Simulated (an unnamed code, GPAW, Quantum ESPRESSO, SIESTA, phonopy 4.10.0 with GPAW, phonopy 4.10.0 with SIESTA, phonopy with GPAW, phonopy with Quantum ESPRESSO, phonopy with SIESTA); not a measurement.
# RbSrBr3 (Pm-3m): zone-centre modes from displaced atoms, part 2 of 2

Aim: the zone-centre modes of RbSrBr3 (Pm-3m) from the forces on displaced atoms, in more than one program.

Quantum ESPRESSO 7.5; DFT PBEsol, plane waves, GBRV ultrasoft pseudopotentials (first level; the others are named where they enter).

So far, highest optical zone-centre mode (no LO-TO term) (cm⁻¹): step 5 (force constants by phonopy, Quantum ESPRESSO PBEsol (own …) 178.

The structure was built from a prototype and need not be the compound's stable phase.

## (7) Forces on displaced atoms, SIESTA PBEsol SZP (own cell)

Level of this step: DFT PBEsol, numerical atomic orbitals (SZP), PseudoDojo norm-conserving pseudopotentials converted to PSML (SIESTA).

Input file forces.py:

```python
import os
import numpy as np
from ase.io import read, write
from ase.units import Rydberg
from ase.calculators.siesta import Siesta
from ase.calculators.siesta.parameters import Species
from glob import glob

def calculator(label):
    return Siesta(label='siesta', directory=label, command='mpirun -n 4 siesta < PREFIX.fdf > PREFIX.out', xc='PBEsol', basis_set='SZP',
                  energy_shift=0.002 * Rydberg, mesh_cutoff=800 * Rydberg, spin='non-polarized', pseudo_path=os.path.abspath('pseudo'), symlink_pseudos=True,
                  species=[Species(symbol=e, basis_set='SZP', pseudopotential=e + '.psml') for e in ['Rb', 'Sr', 'Br']],
                  fdf_arguments={'kgrid.MonkhorstPack': ['4 0 0 0.0', '0 4 0 0.0', '0 0 4 0.0'], 'SCF.DM.Tolerance': 1e-6, 'MaxSCFIterations': 200, 'SCF.MustConverge': True,
                                 'ElectronicTemperature': '0.01 eV', 'SCF.Mixer.Weight': 0.2, 'SCF.Mixer.History': 8, 'Diag.ParallelOverK': True,
                                 'Grid.CellSampling': ['0.5 0.5 0.0', '0.5 0.0 0.5', '0.0 0.5 0.5']})

forces = []
for name in sorted(glob('POSCAR-*')):
    atoms = read(name, format='vasp')
    atoms.calc = calculator(name.replace('POSCAR', 'disp'))
    forces.append(atoms.get_forces())
    print(name, 'energy', round(atoms.get_potential_energy(), 6), 'eV  largest force', round(float(abs(forces[-1]).max()), 5), 'eV/A', flush=True)
np.save('forces.npy', np.array(forces))
```

Input file POSCAR:

```
Rb Sr Br
 1.0000000000000000
     6.0957338999999973    0.0000000000000000    0.0000000000000000
     0.0000000000000000    6.0957338999999973    0.0000000000000000
     0.0000000000000000    0.0000000000000000    6.0957338999999973
 Rb  Sr  Br 
   1   1   3
Direct
  0.0000000000000000  0.0000000000000000  0.0000000000000000
  0.5000000000000000  0.5000000000000000  0.5000000000000000
  0.5000000000000000  0.5000000000000000  0.0000000000000000
  0.5000000000000000  0.0000000000000000  0.5000000000000000
  0.0000000000000000  0.5000000000000000  0.5000000000000000
```

Input file displace.py:

```python
import phonopy
from phonopy.interface.calculator import read_crystal_structure, write_supercells_with_displacements

cell, info = read_crystal_structure('POSCAR', interface_mode='vasp')
ph = phonopy.Phonopy(cell, supercell_matrix=[1, 1, 1], primitive_matrix='P')
ph.generate_displacements(distance=0.03)
write_supercells_with_displacements('vasp', ph.supercell, ph.supercells_with_displacements)
ph.save('phonopy_disp.yaml')
print(len(ph.supercells_with_displacements), 'displaced supercells of', len(ph.supercell), 'atoms')
```

The run is started by

```bash
python displace.py
python forces.py
```

The log of the run:

```text
POSCAR-001 energy -2956.160723 eV  largest force 0.00686 eV/A
POSCAR-002 energy -2956.158278 eV  largest force 0.16372 eV/A
POSCAR-003 energy -2956.15926 eV  largest force 0.13621 eV/A
```

Worked out from the results:

| Item | Value |
| --- | --- |
| net force left over, by displaced cell | 0, 6.00e-5, 3.00e-5 eV/Å |

The largest force components lie between 0.0069 and 0.16 eV/Å.

## (8) Force constants by phonopy, SIESTA PBEsol SZP (own cell)

Input file phonons.py:

```python
import numpy as np
import phonopy

ph = phonopy.load('phonopy_disp.yaml', produce_fc=False, is_nac=False)
f = np.load('forces.npy')
ph.forces = f - f.mean(axis=1, keepdims=True)
ph.produce_force_constants()
ph.symmetrize_force_constants()
ph.run_qpoints([[0, 0, 0]])
print('THz', np.round(ph.qpoints.frequencies[0], 3))
ph.set_irreps([0, 0, 0], degeneracy_tolerance=0.05)
ph.show_irreps()
```

The run is started by

```bash
python phonons.py
```

The log of the run:

```text
THz [-1.037 -1.037 -1.037 -0.731 -0.731 -0.731 -0.    -0.    -0.     1.435
  1.435  1.435  5.787  5.787  5.787]

-------------------------------
  Irreducible representations
-------------------------------
q-point: [0. 0. 0.]
Point group: m-3m
Point group at q-point: m-3m

Original rotation matrices:

     1         2         3         4         5         6
 --------  --------  --------  --------  --------  --------
  1  0  0  -1  0  0   0 -1  0   0  1  0  -1  0  0   1  0  0
  0  1  0   0 -1  0   1  0  0  -1  0  0   0 -1  0   0  1  0
  0  0  1   0  0 -1   0  0  1   0  0 -1   0  0  1   0  0 -1

     7         8         9        10        11        12
 --------  --------  --------  --------  --------  --------
  0  1  0   0 -1  0   1  0  0  -1  0  0   0 -1  0   0  1  0
 -1  0  0   1  0  0   0 -1  0   0  1  0  -1  0  0   1  0  0
  0  0  1   0  0 -1   0  0 -1   0  0  1   0  0 -1   0  0  1

    13        14        15        16        17        18
 --------  --------  --------  --------  --------  --------
 -1  0  0   1  0  0   0  1  0   0 -1  0   0  0  1   0  0 -1
  0  1  0   0 -1  0   1  0  0  -1  0  0   1  0  0  -1  0  0
  0  0 -1   0  0  1   0  0 -1   0  0  1   0  1  0   0 -1  0

    19        20        21        22        23        24
 --------  --------  --------  --------  --------  --------
  0  0  1   0  0 -1   0  0  1   0  0 -1   0  0  1   0  0 -1
  0 -1  0   0  1  0  -1  0  0   1  0  0   0  1  0   0 -1  0
  1  0  0  -1  0  0   0 -1  0   0  1  0  -1  0  0   1  0  0

    25        26        27        28        29        30
 --------  --------  --------  --------  --------  --------
  0  0 -1   0  0  1   0  0 -1   0  0  1   0  0 -1   0  0  1
  1  0  0  -1  0  0   0 -1  0   0  1  0  -1  0  0   1  0  0
  0 -1  0   0  1  0  -1  0  0   1  0  0   0  1  0   0 -1  0

    31        32        33        34        35        36
 --------  --------  --------  --------  --------  --------
  0  0 -1   0  0  1   0  1  0   0 -1  0   1  0  0  -1  0  0
[...]
37        38        39        40        41        42
 --------  --------  --------  --------  --------  --------
[...]
43        44        45        46        47        48
 --------  --------  --------  --------  --------  --------
[...]
Transformation matrix:

 1.000  0.000  0.000
 0.000  1.000  0.000
 0.000  0.000  1.000

Rotation matrices after transformation matrix:

     E         i        C4        S4       C4^2       sgh
 --------  --------  --------  --------  --------  --------
[...]
C4        S4       C4^2       sgh       C2        sgd
 --------  --------  --------  --------  --------  --------
[...]
C4^2       sgh       C2        sgd       C3        S6
 --------  --------  --------  --------  --------  --------
[...]
C2        sgd       C3        S6        C4        S4
 --------  --------  --------  --------  --------  --------
[...]
C3        S6        C2        sgd       C3        S6
 --------  --------  --------  --------  --------  --------
[...]
C4        S4        C3        S6        C4        S4
 --------  --------  --------  --------  --------  --------
[...]
0  1  0   0 -1  0   0  0  1   0  0 -1   0  0  1   0  0 -1
  1  0  0  -1  0  0   1  0  0  -1  0  0   0 -1  0   0  1  0

    C3        S6        C2        sgd       C3        S6
 --------  --------  --------  --------  --------  --------
  0 -1  0   0  1  0  -1  0  0   1  0  0   0 -1  0   0  1  0
  0  0  1   0  0 -1   0  0  1   0  0 -1   0  0 -1   0  0  1
 -1  0  0   1  0  0   0  1  0   0 -1  0   1  0  0  -1  0  0

    C2        sgd       C3        S6        C4        S4
 --------  --------  --------  --------  --------  --------
 -1  0  0   1  0  0   0  1  0   0 -1  0   1  0  0  -1  0  0
  0  0 -1   0  0  1   0  0 -1   0  0  1   0  0 -1   0  0  1
  0 -1  0   0  1  0  -1  0  0   1  0  0   0  1  0   0 -1  0

Character table:

  1 (  -1.037): T1u
    ( 3,   0.0) ( 3, 180.0) ( 1,   0.0) ( 1, 180.0) ( 1, 180.0) ( 1,   0.0)
    ( 1,   0.0) ( 1, 180.0) ( 1, 180.0) ( 1,   0.0) ( 1, 180.0) ( 1,   0.0)
    ( 1, 180.0) ( 1,   0.0) ( 1, 180.0) ( 1,   0.0) ( 0,   0.0) ( 0,   0.0)
    ( 1, 180.0) ( 1,   0.0) ( 0,   0.0) ( 0,   0.0) ( 1,   0.0) ( 1, 180.0)
    ( 0,   0.0) ( 0,   0.0) ( 1, 180.0) ( 1,   0.0) ( 0,   0.0) ( 0,   0.0)
    ( 1,   0.0) ( 1, 180.0) ( 0,   0.0) ( 0,   0.0) ( 1,   0.0) ( 1, 180.0)
    ( 0,   0.0) ( 0,   0.0) ( 1, 180.0) ( 1,   0.0) ( 0,   0.0) ( 0,   0.0)
    ( 1, 180.0) ( 1,   0.0) ( 0,   0.0) ( 0,   0.0) ( 1,   0.0) ( 1, 180.0)

  4 (  -0.731): T2u
    ( 3,   0.0) ( 3, 180.0) ( 1, 180.0) ( 1,   0.0) ( 1, 180.0) ( 1,   0.0)
    ( 1, 180.0) ( 1,   0.0) ( 1, 180.0) ( 1,   0.0) ( 1,   0.0) ( 1, 180.0)
    ( 1, 180.0) ( 1,   0.0) ( 1,   0.0) ( 1, 180.0) ( 0,   0.0) ( 0,   0.0)
    ( 1,   0.0) ( 1, 180.0) ( 0,   0.0) ( 0,   0.0) ( 1, 180.0) ( 1,   0.0)
    ( 0,   0.0) ( 0,   0.0) ( 1,   0.0) ( 1, 180.0) ( 0,   0.0) ( 0,   0.0)
    ( 1, 180.0) ( 1,   0.0) ( 0,   0.0) ( 0,   0.0) ( 1, 180.0) ( 1,   0.0)
    ( 0,   0.0) ( 0,   0.0) ( 1,   0.0) ( 1, 180.0) ( 0,   0.0) ( 0,   0.0)
    ( 1,   0.0) ( 1, 180.0) ( 0,   0.0) ( 0,   0.0) ( 1, 180.0) ( 1,   0.0)

  7 (  -0.000): T1u
[...]
10 (   1.435): T1u
[...]
13 (   5.787): T1u
    ( 3,   0.0) ( 3, 180.0) ( 1,   0.0) ( 1, 180.0) ( 1, 180.0) ( 1,   0.0)
    ( 1,   0.0) ( 1, 180.0) ( 1, 180.0) ( 1,   0.0) ( 1, 180.0) ( 1,   0.0)
    ( 1, 180.0) ( 1,   0.0) ( 1, 180.0) ( 1,   0.0) ( 0,   0.0) ( 0,   0.0)
    ( 1, 180.0) ( 1,   0.0) ( 0,   0.0) ( 0,   0.0) ( 1,   0.0) ( 1, 180.0)
    ( 0,   0.0) ( 0,   0.0) ( 1, 180.0) ( 1,   0.0) ( 0,   0.0) ( 0,   0.0)
    ( 1,   0.0) ( 1, 180.0) ( 0,   0.0) ( 0,   0.0) ( 1,   0.0) ( 1, 180.0)
    ( 0,   0.0) ( 0,   0.0) ( 1, 180.0) ( 1,   0.0) ( 0,   0.0) ( 0,   0.0)
    ( 1, 180.0) ( 1,   0.0) ( 0,   0.0) ( 0,   0.0) ( 1,   0.0) ( 1, 180.0)
```

Worked out from the results:

| Item | Value |
| --- | --- |
| highest optical zone-centre mode (no LO-TO term) | 193.1 cm⁻¹ |
| lowest optical zone-centre mode | -34.6 cm⁻¹ |

No LO-TO term; unit eigenvectors of the mass-weighted matrix. The modes at Γ (shares of kinetic energy by element, %) (negative means imaginary):

```tsv
mode	frequency (cm⁻¹)	symmetry	Rb %	Sr %	Br %
1	-34.6	T1u	61	0	39
2	-34.6	T1u	61	0	39
3	-34.6	T1u	61	0	39
4	-24.4	T2u	0	0	100
5	-24.4	T2u	0	0	100
6	-24.4	T2u	0	0	100
7	0.0	T1u	21	21	58
8	0.0	T1u	21	21	58
9	0.0	T1u	21	21	58
10	47.9	T1u	18	36	46
11	47.9	T1u	18	36	46
12	47.9	T1u	18	36	46
13	193.1	T1u	0	42	58
14	193.1	T1u	0	42	58
15	193.1	T1u	0	42	58
```

The highest optical mode goes from 178 cm⁻¹ in the first level to 193 cm⁻¹, in a cell 11.2 % larger.

## (9) The two compared: Quantum ESPRESSO PBEsol GBRV ultrasoft 40 (own cell) and SIESTA PBEsol SZP (own cell)

Both runs label their modes, so like is set beside like.

Worked out from the results:

- root-mean-square difference: 8.91 cm⁻¹
- largest difference: 14.82 cm⁻¹

Optical modes, paired by symmetry label. Frequencies side by side, by row:

```tsv
q (reciprocal lattice)	mode	Quantum ESPRESSO PBEsol GBRV ultrasoft 40 (own cell) (cm⁻¹)	SIESTA PBEsol SZP (own cell) (cm⁻¹)
0 0 0	1	-35.63	-34.6
0 0 0	2	-35.63	-34.6
0 0 0	3	-35.63	-34.6
0 0 0	4	-15.04	-24.37
0 0 0	5	-15.04	-24.37
0 0 0	6	-15.04	-24.37
0 0 0	10	50.95	47.85
0 0 0	11	50.95	47.85
0 0 0	12	50.95	47.85
0 0 0	13	178.2	193.1
0 0 0	14	178.2	193.1
0 0 0	15	178.2	193.1
```

The largest difference on the solved modes is 14.8 cm⁻¹, 8.3 % of the first level's highest frequency, on a mode that goes from 178 to 193 cm⁻¹.

## (10) Displaced cells, GPAW LDA dzp

Atomic orbitals (dzp) on a grid make a smaller and less complete basis than plane waves.

This step: DFT LDA, scalar-relativistic, numerical atomic orbitals (dzp), GPAW PAW setups (GPAW 26.7.0).

Input file forces.py:

```python
import os
import numpy as np
from ase.io import read, write
from gpaw import GPAW, FermiDirac
from glob import glob
from ase.parallel import parprint, world

def calculator(label):
    return GPAW(mode='lcao', basis='dzp', h=0.14, xc='LDA', kpts={'size': (4, 4, 4), 'gamma': True},
                occupations=FermiDirac(0.01), convergence={'density': 1e-7}, maxiter=200, txt=label + '.txt')

forces = []
for name in sorted(glob('POSCAR-*')):
    atoms = read(name, format='vasp')
    atoms.calc = calculator(name.replace('POSCAR', 'disp'))
    forces.append(atoms.get_forces())
    parprint(name, 'energy', round(atoms.get_potential_energy(), 6), 'eV  largest force', round(float(abs(forces[-1]).max()), 5), 'eV/A', flush=True)
if world.rank == 0:
    np.save('forces.npy', np.array(forces))
```

Input file POSCAR:

```
Rb Sr Br
 1.0000000000000000
     5.8836497000000003    0.0000000000000000    0.0000000000000000
     0.0000000000000000    5.8836497000000003    0.0000000000000000
     0.0000000000000000    0.0000000000000000    5.8836497000000003
 Rb  Sr  Br 
   1   1   3
Direct
  0.0000000000000000  0.0000000000000000  0.0000000000000000
  0.5000000000000000  0.5000000000000000  0.5000000000000000
  0.5000000000000000  0.5000000000000000  0.0000000000000000
  0.5000000000000000  0.0000000000000000  0.5000000000000000
  0.0000000000000000  0.5000000000000000  0.5000000000000000
```

displace.py is that of step 7.

The run is started by

```bash
python displace.py
mpirun -n 4 gpaw python forces.py
```

The log of the run:

```text
POSCAR-001 energy -18.182788 eV  largest force 0.01066 eV/A
POSCAR-002 energy -18.180599 eV  largest force 0.14605 eV/A
POSCAR-003 energy -18.18146 eV  largest force 0.12056 eV/A
```

Numbers from this step:

```yaml
net_force_left_over_by_displaced_cell: 2.60e-4, 0.00148, 0.00272 eV/Å
```

The largest force components lie between 0.011 and 0.15 eV/Å.

## (11) From forces to phonons, GPAW LDA dzp

phonons.py is that of step 8.

The run is started by

```bash
python phonons.py
```

The log of the run:

```text
THz [-1.266 -1.266 -1.266 -0.862 -0.862 -0.862 -0.    -0.     0.     1.217
  1.217  1.217  5.443  5.443  5.443]

-------------------------------
  Irreducible representations
-------------------------------
q-point: [0. 0. 0.]
Point group: m-3m
Point group at q-point: m-3m

Original rotation matrices:

     1         2         3         4         5         6
 --------  --------  --------  --------  --------  --------
  1  0  0  -1  0  0   0 -1  0   0  1  0  -1  0  0   1  0  0
  0  1  0   0 -1  0   1  0  0  -1  0  0   0 -1  0   0  1  0
  0  0  1   0  0 -1   0  0  1   0  0 -1   0  0  1   0  0 -1

     7         8         9        10        11        12
 --------  --------  --------  --------  --------  --------
[...]
13        14        15        16        17        18
 --------  --------  --------  --------  --------  --------
[...]
37        38        39        40        41        42
[...]
43        44        45        46        47        48
[...]
Transformation matrix:

 1.000  0.000  0.000
 0.000  1.000  0.000
[...]
C2        sgd       C3        S6        C4        S4
[...]
C3        S6        C2        sgd       C3        S6
[...]
C4        S4        C3        S6        C4        S4
[...]
C3        S6        C2        sgd       C3        S6
 --------  --------  --------  --------  --------  --------
[...]
C2        sgd       C3        S6        C4        S4
 --------  --------  --------  --------  --------  --------
[...]
0  0 -1   0  0  1   0  0 -1   0  0  1   0  0 -1   0  0  1
  0 -1  0   0  1  0  -1  0  0   1  0  0   0  1  0   0 -1  0

Character table:

  1 (  -1.266): T1u
    ( 3,   0.0) ( 3, 180.0) ( 1,   0.0) ( 1, 180.0) ( 1, 180.0) ( 1,   0.0)
    ( 1,   0.0) ( 1, 180.0) ( 1, 180.0) ( 1,   0.0) ( 1, 180.0) ( 1,   0.0)
    ( 1, 180.0) ( 1,   0.0) ( 1, 180.0) ( 1,   0.0) ( 0,   0.0) ( 0,   0.0)
[...]
4 (  -0.862): T2u
[...]
7 (  -0.000): T1u
[...]
10 (   1.217): T1u
[...]
13 (   5.443): T1u
[...]
( 0,   0.0) ( 0,   0.0) ( 1, 180.0) ( 1,   0.0) ( 0,   0.0) ( 0,   0.0)
    ( 1, 180.0) ( 1,   0.0) ( 0,   0.0) ( 0,   0.0) ( 1,   0.0) ( 1, 180.0)
```

Worked out from the results:

```
highest optical zone-centre mode (no LO-TO term) : 181.5 cm⁻¹
lowest optical zone-centre mode                  : -42.22 cm⁻¹
```

No LO-TO term; unit eigenvectors of the mass-weighted matrix. The modes at Γ (shares of kinetic energy by element, %) (negative means imaginary):

```tsv
mode	frequency (cm⁻¹)	symmetry	Rb %	Sr %	Br %
1	-42.2	T1u	72	0	27
2	-42.2	T1u	72	0	27
3	-42.2	T1u	72	0	27
4	-28.7	T2u	0	0	100
5	-28.7	T2u	0	0	100
6	-28.7	T2u	0	0	100
7	0.0	T1u	21	21	58
8	0.0	T1u	21	21	58
9	0.0	T1u	21	21	58
10	40.6	T1u	7	37	57
11	40.6	T1u	7	37	57
12	40.6	T1u	7	37	57
13	181.5	T1u	0	42	58
14	181.5	T1u	0	42	58
15	181.5	T1u	0	42	58
```

The highest optical mode goes from 178 cm⁻¹ in the first level to 182 cm⁻¹ in the same cell, which was relaxed with PBEsol and not with LDA.

## (12) The two compared: Quantum ESPRESSO PBEsol GBRV ultrasoft 40 (own cell) and GPAW LDA dzp

Worked out from the results:

```yaml
root_mean_square_difference: 9.35 cm⁻¹
largest_difference: 13.7 cm⁻¹
```

Optical modes, paired by symmetry label. Frequencies side by side, by row:

```tsv
q (reciprocal lattice)	mode	Quantum ESPRESSO PBEsol GBRV ultrasoft 40 (own cell) (cm⁻¹)	GPAW LDA dzp (cm⁻¹)
0 0 0	1	-35.63	-42.22
0 0 0	2	-35.63	-42.22
0 0 0	3	-35.63	-42.22
0 0 0	4	-15.04	-28.74
0 0 0	5	-15.04	-28.74
0 0 0	6	-15.04	-28.74
0 0 0	10	50.95	40.58
0 0 0	11	50.95	40.58
0 0 0	12	50.95	40.58
0 0 0	13	178.2	181.5
0 0 0	14	178.2	181.5
0 0 0	15	178.2	181.5
```

The largest difference on the solved modes is 13.7 cm⁻¹, 7.7 % of the first level's highest frequency, on a mode that goes from 15i to 29i cm⁻¹.

## (13) All levels side by side

Results are set side by side.

Optical modes at the zone centre, no LO-TO term. Levels:

```tsv
level	volume (Å³/atom)	highest (cm⁻¹)	median (cm⁻¹)	lowest optical (cm⁻¹)	imaginary modes
Quantum ESPRESSO PBEsol GBRV ultrasoft 40 (own cell)	40.73	178.2	18	-35.6	6
SIESTA PBEsol SZP (own cell)	45.3	193.1	11.7	-34.6	6
GPAW LDA dzp	40.73	181.5	5.9	-42.2	6
```

The highest mode spans 178.2 to 193.1 cm⁻¹ over the rows.

## (14) Outcome

| Quantity | Value |
| --- | --- |
| space group after relaxation | Pm-3m |
| highest and lowest optical mode, Quantum ESPRESSO PBEsol GBRV ultrasoft 40 (own cell) | 178 and -36 cm⁻¹ |
| highest and lowest optical mode, SIESTA PBEsol SZP (own cell) | 193 and -35 cm⁻¹ |
| highest and lowest optical mode, GPAW LDA dzp | 182 and -42 cm⁻¹ |
| highest optical zone-centre mode (no LO-TO term) (first level) | 178.2 cm⁻¹ |

With Quantum ESPRESSO PBEsol the optical modes of RbSrBr3 at the zone centre run from 36i to 178 cm⁻¹, so the structure is a saddle point at this level. Without the LO-TO term the highest polar mode is the transverse one. In the first level's cell, GPAW LDA dzp misses Quantum ESPRESSO PBEsol GBRV ultrasoft 40 by 5.2 % of its highest frequency (root mean square). Each in its own relaxed cell, SIESTA PBEsol SZP misses Quantum ESPRESSO PBEsol GBRV ultrasoft 40 by 5.0 % of its highest frequency (root mean square). SIESTA PBEsol SZP (own cell) and GPAW LDA dzp stand 4.5 % apart by the same measure. The cell of SIESTA PBEsol SZP differs by 11.2 % in volume, so its closeness in frequency holds a cancellation. Imaginary modes count as negative numbers here; near zero a small change of the force constants moves a frequency far, so these shares overstate differences in soft modes and another measure could rank the levels otherwise. Every level has imaginary modes at the zone centre, so this structure is a saddle point. No LO-TO term was added to the displaced-cell results, so polar modes near Γ lack their splitting. These are harmonic frequencies at zero temperature: anharmonic shifts and linewidths and thermal expansion are left out. The unnamed code's run uses PAW files made for PBE under another functional. The structure is a hypothetical one, built on a prototype.

[Host names and launcher messages were left out of these logs when they were recorded.]

[Logs are printed without paths, hosts, clocks, repeated set-up lines and the standing remarks that a program may print on its own settings, such as how far it seeks lower states.]

[Hosts, paths, dates, database ids (printed as entryN), source tags and the programs' standing remarks are cut or masked in the printed files.]
